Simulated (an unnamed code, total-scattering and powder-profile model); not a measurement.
**Local structure from G(r)**

The sample is crystalline HgMo3. Simulated PDF in the usual small-box form: Gaussian pair peaks weighted by bi bj/⟨b⟩² (atomic numbers for X-rays), the baseline −4πρ₀r, resolution damping and a Fourier cut at Qmax. Settings: neutron weights, Uiso Hg 0.0019, Mo 0.0026 Å², Qmax 30 Å⁻¹, Qdamp 0.006 Å⁻¹, Qbroad 0.017 Å⁻¹, δ₂ 2 Å², r up to 15.0 Å.

r in Å, G in Å⁻²: 1.00 -0.8, 1.20 -0.9, 1.40 -1.1, 1.60 -1.2, 1.80 -1.4, 2.00 -1.5, 2.20 -1.6, 2.40 -1.6, 2.60 -1.5, 2.80 18.0, 3.00 -2.4, 3.20 -3.2, 3.40 -3.1, 3.60 -3.0, 3.80 -3.0, 4.00 6.2, 4.20 -3.3, 4.40 -3.4, 4.60 -3.4, 4.80 0.8, 5.00 13.8, 5.20 -2.8, 5.40 -3.1, 5.60 2.0, 5.80 0.0, 6.00 -4.3, 6.20 -3.8, 6.40 13.9, 6.60 -4.8, 6.80 -5.1, 7.00 1.4, 7.20 -5.8, 7.40 -0.2, 7.60 16.3, 7.80 -5.7, 8.00 -2.7, 8.20 -6.5, 8.40 -4.0, 8.60 9.4, 8.80 -6.6, 9.00 10.3, 9.20 -6.8, 9.40 4.9, 9.60 -6.2, 9.80 3.7, 10.00 -5.4, 10.20 18.6, 10.40 -2.7, 10.60 -8.4, 10.80 -8.4, 11.00 13.6, 11.20 -8.3, 11.40 -2.7, 11.60 -5.7, 11.80 6.3, 12.00 -0.1, 12.20 -6.2, 12.40 21.2, 12.60 -7.7, 12.80 -2.6, 13.00 6.4, 13.20 -8.0, 13.40 -1.4, 13.60 4.4, 13.80 -8.5, 14.00 -8.1, 14.20 17.6, 14.40 -7.3, 14.60 -6.0, 14.80 23.0, 15.00 2.5

Q: Which pairs make the first peaks, at what distances and how many?

| maximum (Å) | G (Å⁻²) | heaviest pairs near it |
| --- | --- | --- |
| 2.85 | 23.0 | Hg–Mo 2.846 Å, 12 per Hg on average; Mo–Mo 2.846 Å, 8 per Mo on average |
| 4.02 | 6.6 | Hg–Hg 4.025 Å, 6 per Hg on average; Mo–Mo 4.025 Å, 6 per Mo on average |

Weights bi bj/⟨b⟩² an atom pair: Hg–Hg 2.39, Hg–Mo 1.26, Mo–Mo 0.67.

Below the shortest distance G follows −4πρ₀r with ρ₀ = 0.0613 Å⁻³, a slope of -0.771 Å⁻³. The cut at Qmax adds ripples of period 2π/Qmax = 0.21 Å.

The structure:

Space group Pm-3m (no. 221), a = 4.0254 Å.

| site | atom | x | y | z |
| --- | --- | --- | --- | --- |
| 1a | Hg | 0 | 0 | 0 |
| 3c | Mo | 1/2 | 1/2 | 0 |

A made-up structure: cell and coordinates come from a r2SCAN relaxation of a made-up starting structure.

Cost of the run (unnamed code, cell relaxation, r2SCAN, HgMo3, 4 atoms, k-mesh 7×7×7, cutoff 500 eV): 7.9 s of wall time on 4 threads of Arm Neoverse V2, shared host.

[A formula made up here can match a known compound.]
